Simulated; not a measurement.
# GaS/GaS (GaSe type bilayer): band gap by G0W0 on PBE, part 2 of 2

Aim: the quasiparticle gap of GaS/GaS (GaSe type bilayer), starting from PBE.

PBE, then G0W0 on it, plane waves, PAW. Known limits of the many-body steps: finite bands, screening cutoff and k mesh; no spin-orbit coupling in G0W0; d shells not analysed; screening cutoff under 40 eV in some runs.

So far. Step 2 (The PBE band structure): Over mesh and path the gap is 2.073 eV, from k = (0.100, 0.000, 0.000) to k = (0.500, 0.000, 0.000). The least direct gap found is 2.172 eV, at k = Γ. On the 6×6×1 mesh alone the same run gives 2.102 eV, so that mesh misses an edge of PBE: 2.102 − 2.073 = +0.029 eV. The program's warnings for this run: xc potential rough in thin density. Step 3 (One-shot GW): Over 6 of 7 irreducible mesh points the G0W0 gap is 3.065 eV, from k = Γ to k = (0.000, -0.500, 0.000).

## 4. Spin-orbit coupling

This run has two-component orbitals with spin-orbit coupling.

This step: DFT, PBE with spin-orbit coupling, plane waves, PAW; PAW set soft_1.

Contents of input.yaml:

```yaml
crystal:
  lattice:
    - [3.5934409483, 0.0, 0.0]
    - [-1.7967204741, 3.1120111482, 0.0]
    - [0.0, 0.0, 47.9]
  atoms:
    - { symbol: Ga, position: [0.3333333333, 0.6666666667, 0.4452437401] }
    - { symbol: Ga, position: [0.3333333333, 0.6666666667, 0.3941077785] }
    - { symbol: S, position: [0.6666666667, 0.3333333333, 0.467930262] }
    - { symbol: S, position: [0.6666666667, 0.3333333333, 0.3713226345] }
    - { symbol: Ga, position: [0.6666666667, 0.3333333333, 0.605892803] }
    - { symbol: Ga, position: [0.6666666667, 0.3333333333, 0.554759299] }
    - { symbol: S, position: [0.0, 0.0, 0.6286773655] }
    - { symbol: S, position: [0.0, 0.0, 0.5320610374] }
  periodic: [true, true, false]
kpoints:
  mp_grid: { grid: [6, 6, 1] }
  band_path:
    path:
      - [0.0, 0.0, 0.0]
      - [0.5, 0.0, 0.0]
      - [0.3333333333, 0.3333333333, 0.0]
      - [0.1, 0.0, 0.0]
    npoints: 1
hamiltonian:
  xc: pbe
  pseudopotentials: { kind: paw_fr, paw: { folder: soft_1 } }
scf:
  occupations: { method: fixed }
  n_extra_bands: 12
magnetization:
  noncollinear: true
  spin_orbit: true
output:
  eigenvalues: true
  write_density: true
  write_potential: true
  elf: true
  volumetric_format: npy
```

The run is started by

```console
$ dft run input.yaml --threads 4 --pin off --max-ram 17510MiB --backend cpu --events-out ev --progress --plain --runs-dir out
```

Numbers of over 12 decimals in the logs are rounded to 6 here.

Output:

```text
[...]
non-collinear run that drives no moment, with spin-orbit: no starting moment large enough to seed its density (crystal.atoms[].spin), no starting occupations that ask for one, no magnetisation constraint and no magnetic field, so the semilocal B_xc is pinned to zero
Crystal: 8 atoms, lattice volume = 535.657 Å³
Basis set: ecut = 420 eV, 10277 PW (Γ)
Bands: 88, of which v1, the nominal top of the filled ones, is band 76 counted from 1 (75 counted from 0)
Symmetry: 6 space group operations + 6 with time reversal
[...]
k-points: 7 of 36 (time reversal used)
Projection manifold: j_resolved (fully-relativistic pseudo-atomic orbitals)
[...]
SCF iter   1: F=—  HF=-18746.728353 eV  |F-HF|=—  |Δ(HF+E_count)|=         —  Δρ=2.48e-2  dr2=3.72e0  dr2_m=0.00e0 (ungated)  ethr=3.10e-3  |M|=0.00e0 ∫|m|=0.00e0 μB  |m|>n=0.0e0 m-floor=0.0e0 τ_xc=0.0e0  β_m=0.30  ⟨swp⟩=7.1  Hψ=3352  notcnv=0  defer=50
[...]
spin=Noncollinear: Resta preconditioning applied to the charge; magnetization (m_x, m_y, m_z) channels mix plain (no charge-response kernel on spin).
SCF iter   2: F=—  HF=-18746.011561 eV  |F-HF|=—  |Δ(HF+E_count)|=   7.17e-1  Δρ=1.64e-2  dr2=1.11e0  dr2_m=0.00e0 (ungated)  ethr=3.10e-3  |M|=0.00e0 ∫|m|=0.00e0 μB  |m|>n=0.0e0 m-floor=0.0e0 τ_xc=0.0e0  β_m=0.46  ⟨swp⟩=2.9  Hψ=986  notcnv=0  defer=49
[...]
SCF iter  11: F=-18745.870467 eV  HF=-18745.870467 eV  |F-HF|=5.68e-9  |Δ(HF+E_count)|=   3.03e-8  Δρ=2.02e-6  dr2=1.97e-8  dr2_m=0.00e0 (ungated)  ethr=1.32e-10  |M|=0.00e0 ∫|m|=0.00e0 μB  |m|>n=0.0e0 m-floor=0.0e0 τ_xc=0.0e0  ⟨swp⟩=22.9  Hψ=3718  notcnv=0
SCF 1 converged in 11 iterations: F = -18745.870467 eV  dr2 = 1.97e-8
[...]
SCF converged after 11 iterations
Magnetization: |M| = 0.0000 μB,  M = (+0.0000, +0.0000, +0.0000) μB
Absolute magnetization: 0.0000 μB (∫|m|)
  site 0: m = (+0.0000, +0.0000, +0.0000) μB, |m| = 0.0000 μB  (R = 0.97 Å)
  site 1: m = (+0.0000, +0.0000, +0.0000) μB, |m| = 0.0000 μB  (R = 0.97 Å)
  site 2: m = (+0.0000, +0.0000, +0.0000) μB, |m| = 0.0000 μB  (R = 0.97 Å)
  site 3: m = (+0.0000, +0.0000, +0.0000) μB, |m| = 0.0000 μB  (R = 0.97 Å)
  site 4: m = (+0.0000, +0.0000, +0.0000) μB, |m| = 0.0000 μB  (R = 0.97 Å)
  site 5: m = (+0.0000, +0.0000, +0.0000) μB, |m| = 0.0000 μB  (R = 0.97 Å)
  site 6: m = (+0.0000, +0.0000, +0.0000) μB, |m| = 0.0000 μB  (R = 0.97 Å)
  site 7: m = (+0.0000, +0.0000, +0.0000) μB, |m| = 0.0000 μB  (R = 0.97 Å)
Free energy (F): -18745.870467 eV
[...]
Internal energy: -18745.870467 eV  (E = F + TS)
E sigma→0 (E₀):  -18745.870467 eV
Fermi energy:    -5.956429 eV
[...]
--- Band table (eV; the first three rows and the last of 7) ---
  k-point 0: bands = [... 72 lower, -6.6763, -6.6763, -5.9564, -5.9564, -3.7864, -3.7864, -3.4094, -3.4094, ... 8 higher]
  k-point 1: bands = [... 72 lower, -6.4441, -6.4437, -5.9869, -5.9861, -2.7804, -2.7794, -2.6630, -2.6624, ... 8 higher]
  k-point 2: bands = [... 72 lower, -6.7743, -6.7719, -6.6398, -6.6373, -3.6159, -3.6156, -3.3998, -3.3989, ... 8 higher]
  k-point 6: bands = [... 72 lower, -7.6335, -7.6136, -7.5355, -7.5226, -3.5724, -3.5517, -3.5154, -3.4961, ... 8 higher]
```

Run time: 2 min. Hardware: 4 threads of Arm Neoverse N1, shared host; peak memory 3.4 GiB; 7.8 min of CPU time.

This step gave:

```yaml
gap: 2.072 eV
valence_top_at: k = (0.100, 0.000, 0.000)
conduction_bottom_at: M
least_direct_gap: 2.170 eV
cell_height: 47.90 Å
thickness_between_outer_atoms: 12.33 Å
ionisation_potential_top_face: 5.922 eV
electron_affinity_top_face: 3.850 eV
```

Over mesh and listed points the gap is 2.072 eV, from k = (0.100, 0.000, 0.000) to k = (0.500, 0.000, 0.000). The least direct gap found is 2.170 eV, at k = Γ. On the 6×6×1 mesh alone the same run gives 2.100 eV, so that mesh misses an edge of PBE+SOC: 2.100 − 2.072 = +0.028 eV. PBE+SOC against PBE: 2.072 − 2.073 = −0.001 eV, with the same mesh, set of files (read in its fully relativistic form for the spin-orbit run) and cutoff, and both edges at the same k points. The spin-orbit run sees mesh and listed points alone, so its gap is an upper bound: the coupling can move an edge off these points, the more so as this crystal has no centre of inversion, and the change over the zone, its sign included where it is small, is not known. The program's warnings for this run: xc potential rough in thin density.

## 5. Side by side

Each gap is the least one over the points named; times are wall times on shared hosts, not benchmarks. A G0W0 time includes the run's own self-consistent start. Runs with listed points see these and the mesh alone, so an edge that moves elsewhere is missed. Rows marked * are further runs, not shown as steps, whose inputs differ from the G0W0 step on the same start in the columns given; solver thresholds can differ too. Symmetry makes (0.500, 0.000, 0.000) and (0.000, -0.500, 0.000) one point.

| level | mesh | files, cutoff | bands summed, screening | points | gap (eV) | valence top | conduction bottom | least direct gap (eV) | time |
| --- | --- | --- | --- | --- | --- | --- | --- | --- | --- |
| PBE | 6×6×1 | soft_1 PAW, 420 eV | - | mesh and path | 2.073 | (0.100, 0.000, 0.000) | (0.500, 0.000, 0.000) | 2.172 | 28 s |
| PBE+SOC | 6×6×1 | soft_1 PAW, 420 eV | - | mesh and listed points | 2.072 | (0.100, 0.000, 0.000) | (0.500, 0.000, 0.000) | 2.170 | 2 min |
| G0W0@PBE* | 6×6×1 | soft_1 PAW, 420 eV | 237, 30 eV | all 7 irreducible mesh points | 2.985 | Γ | (0.000, -0.500, 0.000) | 3.460 | 4.4 min |
| G0W0@PBE | 6×6×1 | soft_1 PAW, 420 eV | 534, 55 eV | 6 of 7 irreducible mesh points | 3.065 | Γ | (0.000, -0.500, 0.000) | 3.488 | 19 min |

## 6. Results

| Property | Result |
| --- | --- |
| PBE gap over mesh and path | 2.073 eV, from k = (0.100, 0.000, 0.000) to k = (0.500, 0.000, 0.000) |
| G0W0@PBE gap over 6 of 7 irreducible mesh points | 3.065 eV, from k = Γ to k = (0.000, -0.500, 0.000) |
| PBE+SOC gap over mesh and listed points | 2.072 eV |
| GW settings | 6×6×1 mesh, 496 empty bands, screening to 55 eV, PAW set soft_1 files |
| known limits | finite bands, screening cutoff and k mesh; no spin-orbit coupling in G0W0; d shells not analysed; screening cutoff under 40 eV in some runs |

Over 6 of 7 irreducible mesh points the G0W0 gap is 3.065 eV, from k = Γ to k = (0.000, -0.500, 0.000). The PBE gap of this run on the mesh is 2.102 eV. The two states that bound the G0W0 gap lie that far apart at the start, so the correction of the gap is 3.065 − 2.102 = +0.963 eV. The valence state moves by −6.418 − (−5.959) = −0.459 eV and the conduction state by −3.353 − (−3.857) = +0.504 eV, on the run's own scale; with 237 bands the edge states move by −0.192 and +0.692 eV, so the split between the edges depends on the bands and cutoff. Over mesh and path, PBE puts the valence top at k = (0.100, 0.000, 0.000), where no G0W0 correction was computed. The G0W0 gap over the whole zone is therefore not known from this run; at its settings it can only be equal to or under the 3.065 eV found, and no correction is carried over from another point. For the start itself the gap is 2.073 eV over mesh and path and 2.102 eV on the mesh of the G0W0 run. From 237 bands and 30 eV to 534 bands and 55 eV the gap moves by 3.065 − 2.985 = +0.080 eV; bands and screening cutoff rise together, so their parts are not told apart. Two runs can't test a law of convergence, so the limit is not known. PBE+SOC against PBE: 2.072 − 2.073 = −0.001 eV, with the same mesh, set of files (read in its fully relativistic form for the spin-orbit run) and cutoff, and both edges at the same k points. The spin-orbit run sees mesh and listed points alone, so its gap is an upper bound: the coupling can move an edge off these points, the more so as this crystal has no centre of inversion, and the change over the zone, its sign included where it is small, is not known. What spin-orbit coupling does to the G0W0 levels was not computed, so no sum with the G0W0 gap is formed. The G0W0 runs are scalar-relativistic. One-shot GW is known to converge slowly in bands for compounds with shallow d shells. The cell holds Ga; the filling of the d shell and its place against the gap were not analysed here. No pair of G0W0 runs that differ in the mesh alone is shown (6×6×1 is a supercell whose nearest images lie 22 Å apart), so the error from the mesh is not known here. G0W0 is shown with one set of atomic data (soft_1 PAW), so the error from the files is not known here. A screening cutoff under 40 eV is crude: G0W0@PBE with 237 bands at 30 eV.

[Paths, hosts, dates, memory and timing lines, banners, echoed tables and standing remarks are left out of the program output.]

[Logs are printed without paths, hosts, clocks, repeated set-up lines and the standing remarks that a program may print on its own settings, such as how far it seeks lower states.]

[Runs of the session that timed out or met a known fault of the program may be left out.]

[Cells called generated may have been cut or substituted from an entry of the Crystallography Open Database or the Materials Project.]

[Hosts, paths, dates, database ids (printed as entryN), source tags and the programs' standing remarks are cut or masked in the printed files.]
